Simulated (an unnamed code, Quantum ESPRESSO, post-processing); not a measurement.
# Thickness dependence of 2H-MoSe2, part 8 of 8

Wanted: polarisability and band edges of 2H-MoSe2, layer by layer.

Quantum ESPRESSO 7.5; plane-wave DFT, PBEsol, GBRV ultrasoft pseudopotentials; geometry by the unnamed code with PAW datasets.

So far. Step 14 (Band structure, 2 layers: no field): Along this path the valence top lies at Γ and the conduction bottom between K and Γ. Step 20 (Potential by pp.x, 3 layers): The slope in the vacuum is 0.100 eV/Å for an applied 0.10 V/Å, as it should be.

## 21. Band structure, 3 layers: no field

File n3.f0.bands.in:

```
&control
  prefix = 'n3.f0.bands'
  outdir = './out'
  pseudo_dir = './pseudo'
  calculation = 'bands'
  tefield = .true.
  dipfield = .true.
/
&system
  ibrav = 0
  nat = 9
  ntyp = 2
  ecutwfc = 40
  ecutrho = 200
  occupations = 'smearing'
  smearing = 'fd'
  degauss = 0.004
  edir = 3
  emaxpos = 0.97
  eopreg = 0.04
  eamp = 0.0
  nbnd = 43
/
&electrons
  conv_thr = 1e-07
  mixing_beta = 0.4
  electron_maxstep = 120
  mixing_mode = 'local-TF'
/
ATOMIC_SPECIES
  Se  78.9710  se_pbesol_v1.uspp.F.UPF
  Mo  95.9500  mo_pbesol_v1.uspp.F.UPF
CELL_PARAMETERS angstrom
  3.27877846639045 -0.00000000000000 -0.00000000000000
  -1.63938923319523 2.83950544527551 -0.00000000000000
  -0.00000000000000 -0.00000000000000 34.19319102070000
ATOMIC_POSITIONS crystal
  Se  0.333333333333 0.666666666667 0.264584212709
  Mo  0.000000000000 -0.000000000000 0.313575451266
  Se  0.333333333333 0.666666666667 0.362556581819
  Se  0.000000000000 -0.000000000000 0.451114068220
  Mo  0.333333333333 0.666666666667 0.500057752591
  Se  -0.000000000000 -0.000000000000 0.549001590633
  Se  0.333333333333 0.666666666667 0.637385036071
  Mo  -0.000000000000 -0.000000000000 0.686366795054
  Se  0.333333333333 0.666666666667 0.735358511637
K_POINTS crystal_b
4
  0.0000000000 0.0000000000 0.0000000000 12
  0.5000000000 0.0000000000 0.0000000000 12
  0.3333333333 0.3333333333 0.0000000000 12
  0.0000000000 0.0000000000 0.0000000000 1
```

On the command line:

```sh
> cp -r out/n3.f0.save out/n3.f0.bands.save
> cp out/n3.f0.xml out/n3.f0.bands.xml
> OMP_NUM_THREADS=1 mpirun -n 4 pw.x -nk 4 -in n3.f0.bands.in > n3.f0.bands.out
```

The program printed:

```text
[banner, memory and clock lines left out]
Program PWSCF v.7.5 starts

          URL

     Presently no symmetry can be used with electric field

     Atomic positions and unit cell read from directory:
     ./out/n3.f0.bands.save/

     G-vector sticks info

     bravais-lattice index     =            0
     lattice parameter (alat)  =       6.1960  a.u.
     unit-cell volume          =    2148.2806 (a.u.)^3
     number of atoms/cell      =            9
     number of atomic types    =            2
     number of electrons       =        78.00
     number of Kohn-Sham states=           43
     kinetic-energy cutoff     =      40.0000  Ry
     charge density cutoff     =     200.0000  Ry
     Exchange-correlation= SLA  PW   PSX  PSC
                           (   1   4  10   8   0   0   0)

     celldm(1)=   6.195993  celldm(2)=   0.000000  celldm(3)=   0.000000
     celldm(4)=   0.000000  celldm(5)=   0.000000  celldm(6)=   0.000000

     crystal axes: (cart. coord. in units of alat)
               a(1) = (   1.000000  -0.000000  -0.000000 )
               a(2) = (  -0.500000   0.866025  -0.000000 )
               a(3) = (  -0.000000  -0.000000  10.428637 )

     reciprocal axes: (cart. coord. in units 2 pi/alat)
               b(1) = (  1.000000  0.577350  0.000000 )
               b(2) = (  0.000000  1.154701  0.000000 )
               b(3) = (  0.000000  0.000000  0.095890 )

     PseudoPot. # 1 for Se read from file:
     ./pseudo/se_pbesol_v1.uspp.F.UPF
     Pseudo is Ultrasoft + core correction, Zval =  6.0
     Generated by new atomic code, or converted to UPF format
     Using radial grid of  877 points,  6 beta functions with:
                l(1) =   0
                l(2) =   0
                l(3) =   1
                l(4) =   1
                l(5) =   2
                l(6) =   2
     Q(r) pseudized with  8 coefficients,  rinner =    1.300   1.300   1.300
                                                       1.300   1.300

     PseudoPot. # 2 for Mo read from file:
     ./pseudo/mo_pbesol_v1.uspp.F.UPF
     Pseudo is Ultrasoft + core correction, Zval = 14.0
     Generated by new atomic code, or converted to UPF format
     Using radial grid of  889 points,  6 beta functions with:
                l(1) =   0
                l(2) =   0
                l(3) =   1
                l(4) =   1
                l(5) =   2
                l(6) =   2
     Q(r) pseudized with  6 coefficients,  rinner =    1.000   1.000   1.000
                                                       1.000   1.000

     atomic species   valence    mass     pseudopotential
     Se                6.00    78.97100     Se( 1.00)
     Mo               14.00    95.95000     Mo( 1.00)

     No symmetry found

   Cartesian axes

     site n.     atom                  positions (alat units)
         1        Se     tau(   1) = (  -0.0000000   0.5773503   2.7592528  )
         2        Mo     tau(   2) = (   0.0000000  -0.0000000   3.2701646  )
         3        Se     tau(   3) = (  -0.0000000   0.5773503   3.7809710  )
         4        Se     tau(   4) = (   0.0000000  -0.0000000   4.7045049  )
         5        Mo     tau(   5) = (  -0.0000000   0.5773503   5.2149209  )
         6        Se     tau(   6) = (   0.0000000   0.0000000   5.7253384  )
         7        Se     tau(   7) = (  -0.0000000   0.5773503   6.6470573  )
         8        Mo     tau(   8) = (   0.0000000   0.0000000   7.1578703  )
         9        Se     tau(   9) = (  -0.0000000   0.5773503   7.6687871  )

     number of k points=    37  Fermi-Dirac smearing, width (Ry)=  0.0040
                       cart. coord. in units 2pi/alat
        k(    1) = (   0.0000000   0.0000000   0.0000000), wk =   0.0540541
        k(    2) = (   0.0416667   0.0240563   0.0000000), wk =   0.0540541
        k(    3) = (   0.0833333   0.0481125   0.0000000), wk =   0.0540541
        k(    4) = (   0.1250000   0.0721688   0.0000000), wk =   0.0540541
        k(    5) = (   0.1666667   0.0962250   0.0000000), wk =   0.0540541
        k(    6) = (   0.2083333   0.1202813   0.0000000), wk =   0.0540541
        k(    7) = (   0.2500000   0.1443376   0.0000000), wk =   0.0540541
        k(    8) = (   0.2916667   0.1683938   0.0000000), wk =   0.0540541
        k(    9) = (   0.3333333   0.1924501   0.0000000), wk =   0.0540541
        k(   10) = (   0.3750000   0.2165064   0.0000000), wk =   0.0540541
        k(   11) = (   0.4166667   0.2405626   0.0000000), wk =   0.0540541
        k(   12) = (   0.4583333   0.2646189   0.0000000), wk =   0.0540541
        k(   13) = (   0.5000000   0.2886751   0.0000000), wk =   0.0540541
        k(   14) = (   0.4861111   0.3127314   0.0000000), wk =   0.0540541
        k(   15) = (   0.4722222   0.3367877   0.0000000), wk =   0.0540541
        k(   16) = (   0.4583333   0.3608439   0.0000000), wk =   0.0540541
        k(   17) = (   0.4444444   0.3849002   0.0000000), wk =   0.0540541
        k(   18) = (   0.4305556   0.4089564   0.0000000), wk =   0.0540541
        k(   19) = (   0.4166667   0.4330127   0.0000000), wk =   0.0540541
        k(   20) = (   0.4027778   0.4570690   0.0000000), wk =   0.0540541
        k(   21) = (   0.3888889   0.4811252   0.0000000), wk =   0.0540541
        k(   22) = (   0.3750000   0.5051815   0.0000000), wk =   0.0540541
        k(   23) = (   0.3611111   0.5292377   0.0000000), wk =   0.0540541
        k(   24) = (   0.3472222   0.5532940   0.0000000), wk =   0.0540541
        k(   25) = (   0.3333333   0.5773503   0.0000000), wk =   0.0540541
        k(   26) = (   0.3055556   0.5292377   0.0000000), wk =   0.0540541
        k(   27) = (   0.2777778   0.4811252   0.0000000), wk =   0.0540541
        k(   28) = (   0.2500000   0.4330127   0.0000000), wk =   0.0540541
        k(   29) = (   0.2222222   0.3849002   0.0000000), wk =   0.0540541
        k(   30) = (   0.1944444   0.3367877   0.0000000), wk =   0.0540541
        k(   31) = (   0.1666667   0.2886751   0.0000000), wk =   0.0540541
        k(   32) = (   0.1388889   0.2405626   0.0000000), wk =   0.0540541
        k(   33) = (   0.1111111   0.1924501   0.0000000), wk =   0.0540541
        k(   34) = (   0.0833333   0.1443376   0.0000000), wk =   0.0540541
        k(   35) = (   0.0555556   0.0962250   0.0000000), wk =   0.0540541
        k(   36) = (   0.0277778   0.0481125   0.0000000), wk =   0.0540541
        k(   37) = (   0.0000000   0.0000000   0.0000000), wk =   0.0540541

     Dense  grid:   102255 G-vectors     FFT dimensions: (  27,  27, 300)

     Smooth grid:    73533 G-vectors     FFT dimensions: (  25,  25, 270)

     The potential is recalculated from file :
     ./out/n3.f0.bands.save/charge-density

[...]
5.3220   5.3607   5.9097

          k = 0.3889 0.4811 0.0000 (  9154 PWs)   bands (ev):

   -57.2350 -57.2328 -57.2327 -31.4874 -31.4826 -31.4825 -31.3904 -31.3886
   -31.3885 -31.3842 -31.3796 -31.3795  -8.8703  -8.8327  -8.7922  -8.7479
    -8.7123  -8.7023  -1.8341  -1.7405  -1.6271  -1.6182  -1.5738  -1.5410
    -0.5144  -0.3790  -0.1386   0.1793   0.2288   0.3428   0.5281   0.6695
     0.7072   1.3025   1.4183   1.6535   3.1974   3.2982   3.3816   5.1996
     5.2493   5.2786   5.7672

          k = 0.3750 0.5052 0.0000 (  9152 PWs)   bands (ev):

   -57.2347 -57.2324 -57.2323 -31.4784 -31.4737 -31.4736 -31.3979 -31.3934
   -31.3933 -31.3896 -31.3877 -31.3877  -8.8318  -8.7982  -8.7668  -8.7256
    -8.6930  -8.6867  -1.7267  -1.6989  -1.5797  -1.5619  -1.5217  -1.4984
    -0.4842  -0.3930  -0.2401   0.0418   0.0465   0.2614   0.3400   0.5773
     0.6104   1.3016   1.3711   1.5978   3.2509   3.3484   3.4335   5.1358
     5.1741   5.1944   5.6542

          k = 0.3611 0.5292 0.0000 (  9154 PWs)   bands (ev):

   -57.2344 -57.2321 -57.2320 -31.4695 -31.4647 -31.4646 -31.4108 -31.4062
   -31.4061 -31.3889 -31.3871 -31.3870  -8.7976  -8.7680  -8.7480  -8.7087
    -8.6775  -8.6745  -1.7554  -1.6672  -1.5780  -1.4746  -1.3826  -1.3762
    -0.4719  -0.4424  -0.4387  -0.1224  -0.0567   0.1697   0.2550   0.5303
     0.6026   1.3149   1.3248   1.5323   3.3028   3.3973   3.4836   5.0784
     5.1064   5.1181   5.5761

          k = 0.3472 0.5533 0.0000 (  9154 PWs)   bands (ev):

   -57.2342 -57.2319 -57.2318 -31.4617 -31.4569 -31.4568 -31.4212 -31.4166
   -31.4165 -31.3885 -31.3866 -31.3866  -8.7715  -8.7455  -8.7382  -8.6995
    -8.6671  -8.6662  -1.7791  -1.6807  -1.5937  -1.3345  -1.2757  -1.2547
    -0.6565  -0.5396  -0.4725  -0.2007  -0.1274   0.0943   0.2680   0.4987
     0.6110   1.2889   1.3457   1.4635   3.3424   3.4350   3.5223   5.0390
     5.0577   5.0612   5.5319

          k = 0.3333 0.5774 0.0000 (  9168 PWs)   bands (ev):

   -57.2341 -57.2319 -57.2318 -31.4582 -31.4534 -31.4533 -31.4256 -31.4211
   -31.4210 -31.3883 -31.3865 -31.3864  -8.7601  -8.7366  -8.7360  -8.6971
    -8.6634  -8.6631  -1.7882  -1.6877  -1.6004  -1.2737  -1.2244  -1.1972
    -0.7532  -0.6014  -0.4884  -0.2138  -0.1505   0.0779   0.2765   0.4855
     0.6160   1.2745   1.3845   1.4101   3.3577   3.4498   3.5376   5.0279
     5.0364   5.0396   5.5183

          k = 0.3056 0.5292 0.0000 (  9148 PWs)   bands (ev):

   -57.2344 -57.2322 -57.2321 -31.4672 -31.4624 -31.4623 -31.4124 -31.4078
   -31.4077 -31.3891 -31.3872 -31.3872  -8.8082  -8.7770  -8.7513  -8.7118
    -8.6802  -8.6755  -1.7452  -1.6533  -1.5633  -1.4409  -1.3524  -1.3516
    -0.4727  -0.3986  -0.3942  -0.1978  -0.1244   0.1340   0.2448   0.5304
     0.5932   1.3223   1.3406   1.5476   3.2922   3.3840   3.4687   5.0669
     5.1108   5.1380   5.5609

          k = 0.2778 0.4811 0.0000 (  9156 PWs)   bands (ev):

   -57.2355 -57.2332 -57.2331 -31.4758 -31.4710 -31.4709 -31.3915 -31.3899
   -31.3896 -31.3896 -31.3853 -31.3852  -8.9352  -8.8897  -8.8320  -8.7800
    -8.7331  -8.7128  -1.6640  -1.6257  -1.4998  -1.4947  -1.4745  -1.4262
    -0.2884  -0.2806  -0.1144  -0.0113  -0.0099   0.2571   0.2969   0.5801
     0.5825   1.3906   1.5177   1.7397   3.1352   3.2213   3.2954   5.1265
     5.2537   5.3603   5.6504

          k = 0.2500 0.4330 0.0000 (  9164 PWs)   bands (ev):

   -57.2373 -57.2351 -57.2350 -31.4751 -31.4703 -31.4702 -31.3957 -31.3938
   -31.3938 -31.3663 -31.3618 -31.3617  -9.1334  -9.0689  -8.9878  -8.8994
    -8.8251  -8.7848  -1.7092  -1.5913  -1.5165  -1.3210  -1.2391  -1.1867
    -0.3352  -0.2993  -0.0937   0.0628   0.3537   0.5045   0.5089   0.6510
     0.7617   1.6052   1.7525   1.9454   2.9726   3.0451   3.1021   5.0479
     5.2957   5.5769   5.7321

          k = 0.2222 0.3849 0.0000 (  9182 PWs)   bands (ev):

   -57.2399 -57.2377 -57.2376 -31.4635 -31.4587 -31.4586 -31.4017 -31.3998
   -31.3998 -31.3435 -31.3390 -31.3389  -9.3885  -9.3048  -9.2063  -9.0547
    -8.9519  -8.8897  -1.6543  -1.5023  -1.4040  -0.9920  -0.9006  -0.8413
    -0.3743  -0.3664  -0.1162   0.0461   0.3870   0.5656   0.9717   1.0170
     1.0809   1.8942   2.0023   2.1384   2.8545   2.9092   2.9480   4.8531
     5.1584   5.5766   5.7725

          k = 0.1944 0.3368 0.0000 (  9180 PWs)   bands (ev):

   -57.2432 -57.2410 -57.2409 -31.4415 -31.4368 -31.4367 -31.4092 -31.4073
   -31.4073 -31.3224 -31.3179 -31.3178  -9.6778  -9.5780  -9.4666  -9.2304
    -9.1016  -9.0178  -1.5764  -1.3564  -1.1850  -0.6717  -0.5733  -0.4330
    -0.3591  -0.2784  -0.1560   0.0793   0.4272   0.6296   1.3919   1.4109
     1.4272   2.1970   2.2334   2.2972   2.7713   2.8107   2.8359   4.7125
     5.0194   5.4017   5.6859

          k = 0.1667 0.2887 0.0000 (  9194 PWs)   bands (ev):

   -57.2469 -57.2447 -57.2446 -31.4178 -31.4159 -31.4158 -31.4111 -31.4064
   -31.4063 -31.3035 -31.2991 -31.2990  -9.9770  -9.8648  -9.7443  -9.4117
    -9.2605  -9.1566  -1.6081  -1.2925  -0.9540  -0.4544  -0.4087  -0.2844
    -0.1624   0.0963   0.1227   0.3307   0.5596   0.7745   1.7051   1.7332
     1.7404   2.3969   2.4176   2.4842   2.7044   2.7369   2.7518   4.7310
     5.0189   5.3670   5.6274

          k = 0.1389 0.2406 0.0000 (  9188 PWs)   bands (ev):

   -57.2509 -57.2486 -57.2485 -31.4268 -31.4248 -31.4248 -31.3753 -31.3707
   -31.3706 -31.2873 -31.2829 -31.2828 -10.2638 -10.1426 -10.0162  -9.5856
    -9.4157  -9.2943  -1.7836  -1.4042  -0.9355  -0.1566  -0.1479  -0.0803
     0.0087   0.4261   0.5928   0.8037   0.8963   1.0385   1.8480   1.8728
     1.8732   2.4475   2.5238   2.6799   2.7175   2.7876   2.8048   4.9101
     5.1586   5.4592   5.5891

          k = 0.1111 0.1925 0.0000 (  9151 PWs)   bands (ev):

   -57.2547 -57.2524 -57.2523 -31.4355 -31.4335 -31.4335 -31.3380 -31.3335
   -31.3333 -31.2739 -31.2696 -31.2695 -10.5205 -10.3931 -10.2630  -9.7413
    -9.5565  -9.4205  -2.0196  -1.6080  -1.1134   0.1285   0.2350   0.2857
     0.2915   0.6813   0.9891   1.3136   1.3659   1.4307   1.7718   1.7979
     1.8008   2.4491   2.5433   2.7707   2.8142   3.0357   3.0644   5.2121
     5.3899   5.5873   5.6284

          k = 0.0833 0.1443 0.0000 (  9151 PWs)   bands (ev):

   -57.2580 -57.2558 -57.2557 -31.4432 -31.4412 -31.4412 -31.3032 -31.2988
   -31.2987 -31.2635 -31.2592 -31.2591 -10.7333 -10.6019 -10.4697  -9.8705
    -9.6742  -9.5269  -2.2479  -1.8196  -1.3229   0.3209   0.6452   0.6788
     0.6876   0.9367   1.3467   1.6108   1.6337   1.6430   1.7674   1.8084
     1.8376   2.4269   2.5140   2.8017   2.8859   3.3235   3.3504   5.6170
     5.7015   5.7780   5.7829

          k = 0.0556 0.0962 0.0000 (  9189 PWs)   bands (ev):

   -57.2607 -57.2584 -57.2583 -31.4493 -31.4473 -31.4472 -31.2750 -31.2706
   -31.2705 -31.2561 -31.2518 -31.2517 -10.8922 -10.7583 -10.6250  -9.9669
    -9.7626  -9.6071  -2.4312  -1.9941  -1.4994   0.4880   1.0054   1.0321
     1.0374   1.1870   1.4715   1.4938   1.4977   1.7056   2.0902   2.1260
     2.1459   2.4014   2.4573   2.7484   2.9007   3.4987   3.6094   6.0310
     6.0379   6.0523   6.0839

          k = 0.0278 0.0481 0.0000 (  9217 PWs)   bands (ev):

   -57.2624 -57.2601 -57.2600 -31.4532 -31.4511 -31.4510 -31.2566 -31.2523
   -31.2522 -31.2517 -31.2474 -31.2473 -10.9902 -10.8549 -10.7212 -10.0264
    -9.8173  -9.6569  -2.5485  -2.1072  -1.6145   0.6067   1.2545   1.2773
     1.2804   1.3767   1.3884   1.3985   1.4014   2.0555   2.2772   2.3101
     2.3254   2.3847   2.3972   2.6050   2.8846   3.5694   3.7624   6.2571
     6.2792   6.2971   6.3921

          k = 0.0000 0.0000 0.0000 (  9227 PWs)   bands (ev):

   -57.2629 -57.2607 -57.2606 -31.4545 -31.4524 -31.4524 -31.2503 -31.2503
   -31.2459 -31.2459 -31.2458 -31.2458 -11.0234 -10.8877 -10.7537 -10.0465
    -9.8358  -9.6737  -2.5887  -2.1462  -1.6543   0.6499   1.3441   1.3441
     1.3655   1.3655   1.3680   1.3680   1.4698   2.3366   2.3366   2.3686
     2.3686   2.3829   2.3829   2.3949   2.8736   3.5818   3.8102   6.3451
     6.3451   6.3781   6.3781

     XML data file, pseudopotentials, collected wavefunctions

[key lines of the parts left out:]
Dipole field          0.0000 Ry au,
```

Numbers from this step:

```
dipole along the normal              : 0 e·Å
valence top, on the run's zero       : 3.810 eV
conduction bottom, on the run's zero : 4.712 eV
gap by band count                    : 0.9023 eV
```

Band numbers count within the set of bands kept for display. Electronic bands along the path, in eV, zero at the highest filled level of the SCF mesh; v1 is the highest filled band, c1 the lowest empty one:

| point | v4 | v3 | v2 | v1 | c1 | c2 | c3 | c4 |
| --- | --- | --- | --- | --- | --- | --- | --- | --- |
| Γ | -1.42 | -0.94 | -0.23 | 0.00 | 2.53 | 2.53 | 2.57 | 2.57 |
| halfway | -1.45 | -1.24 | -1.15 | -1.14 | 1.26 | 1.50 | 1.81 | 1.83 |
| M | -1.08 | -1.07 | -0.95 | -0.85 | 1.62 | 1.65 | 1.66 | 1.90 |
| halfway | -2.09 | -0.70 | -0.60 | -0.52 | 1.51 | 1.57 | 1.62 | 2.20 |
| K | -2.40 | -0.45 | -0.36 | -0.27 | 1.22 | 1.23 | 1.23 | 1.71 |
| halfway | -1.33 | -1.11 | -1.07 | -1.06 | 0.92 | 1.21 | 1.56 | 1.82 |
| Γ | -1.42 | -0.94 | -0.23 | 0.00 | 2.53 | 2.53 | 2.57 | 2.57 |

Along this path the valence top lies at Γ and the conduction bottom between K and Γ.

## 22. Polarisability from the dipole between 0 and 0.1 V/A, 3 layers

Numbers from this step:

* polarisability a cell: 12.56 Å³
* sheet polarisability 4πα/A: 16.95 Å

Change of the potential energy, second field less first against z:

z (Å), change of the potential energy, second field less first (eV) and a bar from the least value:
```
        0     -0.430 #####
        2     -0.662 
        4     -0.462 #####
        6     -0.262 #########
        8     -0.097 #############
       10     -0.074 ##############
       12     -0.067 ##############
       14     -0.032 ##############
       16     -0.003 ###############
       18      0.003 ###############
       20      0.025 ################
       22      0.066 #################
       24      0.073 #################
       26      0.090 #################
       28      0.245 #####################
       30      0.444 #########################
       32      0.644 ##############################
       34     -0.206 ##########
```

## 23. The series side by side

All levels:

| level | sheet polarisability (Å) | gap without a field (eV) | vacuum over the valence top of the mesh (eV) |
| --- | --- | --- | --- |
| 1 layer | 5.554 | 1.451 | 5.39 |
| 2 layers | 11.27 | 1.068 | 5.086 |
| 3 layers | 16.95 | 0.9023 | 5.012 |

## 24. By hand

From 2 to 3 layers, over the growth of the distance between the outermost mean planes: (16.948 − 11.268) Å / 6.384 Å = 0.890 = 1 − 1/ε, so ε = 9.1.

## 25. Summary of results

* 4πα/A of 1 layer: 5.55 Å
* gap along the path, 1 layer: 1.45 eV
* Kohn-Sham ionisation potential, 1 layer: 5.39 eV
* 4πα/A of 2 layers: 11.27 Å
* gap along the path, 2 layers: 1.07 eV
* Kohn-Sham ionisation potential, 2 layers: 5.09 eV
* 4πα/A of 3 layers: 16.95 Å
* gap along the path, 3 layers: 0.90 eV
* Kohn-Sham ionisation potential, 3 layers: 5.01 eV

**Reading.** The sheet polarisability 4πα/A grows as 5.55, 11.27 and 16.95 Å for 1, 2 and 3 layers (PBEsol, GBRV ultrasoft). The last layer adds 6.38 Å between the outermost mean planes and 5.68 Å of 4πα/A; 1 − 1/ε = 0.890 gives ε = 9.1 along the normal for the stacked crystal at this spacing. The gap runs 1.45, 1.07 and 0.90 eV, falling with each layer as bands that reach between the layers split. The single layer was relaxed under plain PBE (a = 3.320 Å), the stacks with a dispersion correction (a = 3.279 Å for two layers), so the first step mixes stacking with a strain of -1.2 %. The nearest atoms of neighbouring layers lie 3.57 Å apart. With 1 − 1/ε so near one, ε is touchy: 0.1 Å more spacing would give ε = 8.1. On the path the edges lie as follows: K to K for 1, Γ to between K and Γ for 2 and Γ to between K and Γ for 3 (valence top to conduction bottom, by number of layers). One stacking was chosen. The ions are clamped in the field. Semilocal gaps are too small and shrink less with thickness than quasiparticle gaps, which also feel the screening by neighbours. Spin-orbit coupling is left out; depending on the atoms that carry the levels of interest, it can split and shift them by tens to hundreds of meV.

[Logs are printed without paths, hosts, clocks, repeated set-up lines and the standing remarks that a program may print on its own settings, such as how far it seeks lower states.]

[Hosts, paths, dates, database ids (printed as entryN), source tags and the programs' standing remarks are cut or masked in the printed files.]

[Maps of the electrostatic potential energy from the unnamed code leave out the sawtooth potential of an applied field or a dipole correction, so their vacuum need not be flat; planar profiles and work functions include it.]
